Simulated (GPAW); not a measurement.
**1T-SbSeI monolayer in an electric field**

Wanted: the out-of-plane polarisability of 1T-SbSeI monolayer.

Calculated with GPAW 26.7.0; GPAW, PAW setups; layer in a repeated cell with vacuum, relaxation of atoms and in-plane cell, in the first sound run; inputs show where later runs differ.

## Step 1: The starting structure

The cell holds 3 atoms: 1 I, 1 Sb and 1 Se. Cell: a = 4.201 Å, b = 4.201 Å, c = 19.000 Å, α = 90.0°, β = 90.0°, γ = 120.0°. Vacuum lies along c.

## Step 2: Relaxation

The atoms are relaxed first, since the surface dipole, and with it the work function, follows the positions of the outer layers.

run.py

```python
import json
import numpy as np
from ase import Atoms
from ase.filters import FrechetCellFilter
from ase.optimize import BFGS
from gpaw import GPAW, PW

slab = Atoms(
    ['I', 'Sb', 'Se'],
    positions=[
        [2.10038, 1.21265, 8.00000],
        [0.00000, 0.00000, 9.72476],
        [-0.00000, 2.42530, 10.99952]],
    cell=[[4.20075, 0.0, 0.0], [-2.10038, 3.63796, 0.0], [0.0, 0.0, 18.9995]],
    pbc=[True, True, True])

slab.calc = GPAW(mode=PW(600), xc='PBE', kpts={'size': (9, 9, 1), 'gamma': True},
                 occupations={'name': 'fermi-dirac', 'width': 0.05}, nbands='160%',
                 convergence={'density': 1e-05}, maxiter=200,
                 symmetry={'tolerance': 1e-3}, txt='slab.txt')
result = {}
# The in-plane cell is free; stress needs a cell that repeats along all three vectors
path = []
opt = BFGS(FrechetCellFilter(slab, mask=[1, 1, 0, 0, 0, 1]), maxstep=0.2)
opt.attach(lambda: path.append((slab.get_potential_energy(), slab.positions.tolist(), slab.get_forces().tolist())))
result['relaxed'] = bool(opt.run(fmax=0.02, steps=45))
result['path'] = path
result['cell'] = slab.cell.tolist()
print('in-plane lattice', slab.cell.cellpar().round(4)[[0, 1, 5]])
energy = slab.get_potential_energy()
fermi = slab.calc.get_fermi_level()
v = slab.calc.get_electrostatic_potential().mean((0, 1)) - fermi
n = slab.calc.get_pseudo_density().mean((0, 1))
L = slab.cell[2, 2]
z = np.arange(len(v)) * L / len(v)
low, high = slab.positions[:, 2].min(), slab.positions[:, 2].max()
below, above = np.interp([low - 5.8, high + 5.8], z, v)
slopes = [np.interp(x, z, np.gradient(v, z)) for x in (low - 5.8, high + 5.8)]
eps = np.array([[slab.calc.get_eigenvalues(k, s) for k in range(len(slab.calc.get_ibz_k_points()))]
                for s in range(slab.calc.get_number_of_spins())]) - fermi
top, bottom = eps[eps < 0].max(), eps[eps > 0].min()
dipole = slab.get_dipole_moment()[2]
print(f'energy {energy:.4f} eV, Fermi level {fermi:.4f} eV, dipole {dipole:.5f} e A')
print(f'potential 5.8 A off the faces, from the Fermi level: lower {below:.4f} eV, upper {above:.4f} eV')
print(f'slope of the potential there: lower {slopes[0]:.5f}, upper {slopes[1]:.5f} eV/A')
print(f'nearest levels on the mesh: {top:.4f} and {bottom:.4f} eV')
print('magnetic moment', round(slab.get_magnetic_moment(), 3))
result.update(energy=energy, fermi=fermi, dipole=dipole, below=below, above=above, slopes=slopes, edges=[top, bottom],
              z=z.tolist(), v=v.tolist(), n=n.tolist(), positions=slab.positions.tolist(),
              forces=slab.get_forces(apply_constraint=False).tolist(), moments=slab.get_magnetic_moments().tolist())
json.dump(result, open('result.json', 'w'))
```

Run with:

```sh
$ OMP_NUM_THREADS=1 OPENBLAS_NUM_THREADS=1 python run.py
```

The program printed:

```text
Step          Energy          fmax
BFGS:    0       -9.857605        2.029640
BFGS:    1       -9.971394        1.686585
BFGS:    2      -10.221769        0.476751
BFGS:    3      -10.237736        0.306828
BFGS:    4      -10.246473        0.375593
BFGS:    5      -10.261651        0.427132
BFGS:    6      -10.283908        0.392952
BFGS:    7      -10.302792        0.238243
BFGS:    8      -10.311362        0.086288
BFGS:    9      -10.312530        0.030075
BFGS:   10      -10.312575        0.022373
BFGS:   11      -10.312593        0.013404
in-plane lattice [  4.1669   4.1669 120.    ]
energy -10.3126 eV, Fermi level -1.5822 eV, dipole -0.00432 e A
potential 5.8 A off the faces, from the Fermi level: lower 4.9880 eV, upper 4.9987 eV
slope of the potential there: lower -0.00281, upper -0.00278 eV/A
nearest levels on the mesh: -0.6821 and 0.5885 eV
magnetic moment 0.0
```

Wall time 4.7 min (1 thread of AMD EPYC 9R14 (Zen 4), shared host); peak memory 0.51 GiB.

This step gave:

- dipole along the normal: -0.004320 e·Å
- levels nearest the Fermi level on the mesh: -0.6821, 0.5885 eV from the Fermi level

Table of electrostatic potential energy of an electron (without an applied field's), less the Fermi level, planar mean by z:

```
z (Å)  electrostatic potential energy of an electron (without an applied field's), less the Fermi level, planar mean (eV)
  0.0                                                                                                                4.99
  0.5                                                                                                                4.99
  1.0                                                                                                                4.99
  1.5                                                                                                                4.99
  2.0                                                                                                                4.99
  2.5                                                                                                                4.99
  3.0                                                                                                                4.98
  3.5                                                                                                                4.98
  4.0                                                                                                                4.98
  4.5                                                                                                                4.98
  5.0                                                                                                                4.96
  5.5                                                                                                                4.90
  6.0                                                                                                                4.63
  6.5                                                                                                                3.42
  7.0                                                                                                               -1.47
  7.5                                                                                                               -12.3
  8.0                                                                                                               -9.87
  8.5                                                                                                               -1.26
  9.0                                                                                                               -1.87
  9.5                                                                                                               -10.4
 10.0                                                                                                               -12.1
 10.5                                                                                                               -5.30
 11.0                                                                                                               -9.57
 11.5                                                                                                               -8.33
 12.0                                                                                                                1.13
 12.5                                                                                                                4.10
 13.0                                                                                                                4.80
 13.5                                                                                                                4.96
 14.0                                                                                                                5.00
 14.5                                                                                                                5.00
 15.0                                                                                                                5.00
 15.5                                                                                                                5.00
 16.0                                                                                                                5.00
 16.5                                                                                                                5.00
 17.0                                                                                                                5.00
 17.5                                                                                                                5.00
 18.0                                                                                                                5.00
 18.5                                                                                                                4.99
```

The pseudo valence density, planar mean oscillates, so the rows of the table below give means over windows of 1 Å about each position, cut where the curve ends. Its maxima inside the range that stand out by 2 % of the span (Å: e/Å³): 7.2: 0.257, 8.3: 0.274, 9.9: 1.05, 11.6: 0.251. Its minima: 7.7: 0.130, 8.8: 0.190, 11.3: 0.151.

Table of pseudo valence density, planar mean by z; means over each step:

```
z (Å)  pseudo valence density, planar mean (e/Å³)
    4                                      6.5e-5
    5                                     0.00129
    6                                      0.0246
    7                                       0.183
    8                                       0.211
    9                                       0.289
   10                                       0.724
   11                                       0.260
   12                                       0.154
   13                                      0.0143
   14                                      7.7e-4
   15                                      4.3e-5
```

The relaxation lowered the energy of the cell by 0.455 eV (energies extrapolated to zero smearing; the optimiser's log prints free energies). The largest force left on a free atom is 0.013 eV/Å.

## Step 3: The slab's potential

The work function is the vacuum plateau of the electrostatic potential less the Fermi level; a dipole layer lets the two faces have plateaus of their own.

This step: GPAW, PAW setups; slab in vacuum (GPAW 26.7.0).

The cell differs from the one that the last finished run ended in (c 19.000 → 19.575 Å).

run.py, as its differences from that of step 2:

```diff
@@ -3,4 +3,2 @@
 from ase import Atoms
-from ase.filters import FrechetCellFilter
-from ase.optimize import BFGS
 from gpaw import GPAW, PW
@@ -10,21 +8,14 @@
     positions=[
-        [2.10038, 1.21265, 8.00000],
-        [0.00000, 0.00000, 9.72476],
-        [-0.00000, 2.42530, 10.99952]],
-    cell=[[4.20075, 0.0, 0.0], [-2.10038, 3.63796, 0.0], [0.0, 0.0, 18.9995]],
-    pbc=[True, True, True])
+        [2.08345, 1.20288, 8.00000],
+        [0.00000, -0.00000, 10.10730],
+        [-0.00000, 2.40576, 11.57521]],
+    cell=[[4.1669, -0.0, 0.0], [-2.08345, 3.60864, 0.0], [0.0, 0.0, 19.5752]],
+    pbc=[True, True, False])
 
-slab.calc = GPAW(mode=PW(600), xc='PBE', kpts={'size': (9, 9, 1), 'gamma': True},
+slab.calc = GPAW(mode=PW(400), xc='PBE', kpts={'size': (9, 9, 1), 'gamma': True},
                  occupations={'name': 'fermi-dirac', 'width': 0.05}, nbands='160%',
                  convergence={'density': 1e-05}, maxiter=200,
+                 poissonsolver={'dipolelayer': 'xy'},
                  symmetry={'tolerance': 1e-3}, txt='slab.txt')
 result = {}
-# The in-plane cell is free; stress needs a cell that repeats along all three vectors
-path = []
-opt = BFGS(FrechetCellFilter(slab, mask=[1, 1, 0, 0, 0, 1]), maxstep=0.2)
-opt.attach(lambda: path.append((slab.get_potential_energy(), slab.positions.tolist(), slab.get_forces().tolist())))
-result['relaxed'] = bool(opt.run(fmax=0.02, steps=45))
-result['path'] = path
-result['cell'] = slab.cell.tolist()
-print('in-plane lattice', slab.cell.cellpar().round(4)[[0, 1, 5]])
 energy = slab.get_potential_energy()
```

The program printed:

```text
energy -10.1754 eV, Fermi level -1.6826 eV, dipole -0.00300 e A
potential 5.8 A off the faces, from the Fermi level: lower 4.9749 eV, upper 5.0136 eV
slope of the potential there: lower -0.00004, upper 0.00008 eV/A
nearest levels on the mesh: -0.6827 and 0.5891 eV
magnetic moment 0.0
```

The job ended after 14 s (1 thread; peak memory 0.22 GiB).

Numbers from this step:

```
dipole along the normal                    : -0.002998 e·Å
levels nearest the Fermi level on the mesh : -0.6827, 0.5891 eV from the Fermi level
upper work function                        : 5.014 eV
lower work function                        : 4.975 eV
upper ionisation energy                    : 5.696 eV
```

Table of electrostatic potential energy of an electron (without an applied field's), less the Fermi level, planar mean by z:

```
z (Å)  electrostatic potential energy of an electron (without an applied field's), less the Fermi level, planar mean (eV)
  0.0                                                                                                                4.99
  0.5                                                                                                                4.97
  1.0                                                                                                                4.97
  1.5                                                                                                                4.97
  2.0                                                                                                                4.97
  2.5                                                                                                                4.97
  3.0                                                                                                                4.97
  3.5                                                                                                                4.97
  4.0                                                                                                                4.97
  4.5                                                                                                                4.97
  5.0                                                                                                                4.97
  5.5                                                                                                                4.94
  6.0                                                                                                                4.84
  6.5                                                                                                                4.37
  7.0                                                                                                                2.32
  7.5                                                                                                               -5.09
  8.0                                                                                                               -14.0
  8.5                                                                                                               -5.90
  9.0                                                                                                              -0.459
  9.5                                                                                                               -4.24
 10.0                                                                                                               -13.1
 10.5                                                                                                               -9.13
 11.0                                                                                                               -5.35
 11.5                                                                                                               -11.9
 12.0                                                                                                               -4.08
 12.5                                                                                                                2.69
 13.0                                                                                                                4.48
 13.5                                                                                                                4.89
 14.0                                                                                                                4.98
 14.5                                                                                                                5.01
 15.0                                                                                                                5.01
 15.5                                                                                                                5.01
 16.0                                                                                                                5.01
 16.5                                                                                                                5.01
 17.0                                                                                                                5.01
 17.5                                                                                                                5.01
 18.0                                                                                                                5.01
 18.5                                                                                                                5.01
 19.0                                                                                                                5.01
```

Table of pseudo valence density, planar mean by z:

```
z (Å)  pseudo valence density, planar mean (e/Å³)
  4.5                                      7.5e-5
  5.0                                      3.5e-4
  5.5                                     0.00149
  6.0                                     0.00698
  6.5                                      0.0300
  7.0                                       0.118
  7.5                                       0.250
  8.0                                       0.134
  8.5                                       0.269
  9.0                                       0.199
  9.5                                       0.290
 10.0                                       0.983
 10.5                                       0.572
 11.0                                       0.332
 11.5                                       0.190
 12.0                                       0.243
 12.5                                       0.105
 13.0                                      0.0265
 13.5                                     0.00596
 14.0                                     0.00139
 14.5                                      3.2e-4
 15.0                                      7.6e-5
```

The layer is gapped, so the Fermi level lies somewhere inside the gap, set by smearing and numerics, and these work functions are no property of the material; the band edges below the vacuum level are. The potential is flat to 8.5e-5 eV/Å where it is read, so the vacuum is wide enough.

(Continued in part 2 of 3.)

[Logs are printed without paths, hosts, clocks, repeated set-up lines and the standing remarks that a program may print on its own settings, such as how far it seeks lower states.]

[Hosts, paths, dates, database ids (printed as entryN), source tags and the programs' standing remarks are cut or masked in the printed files.]
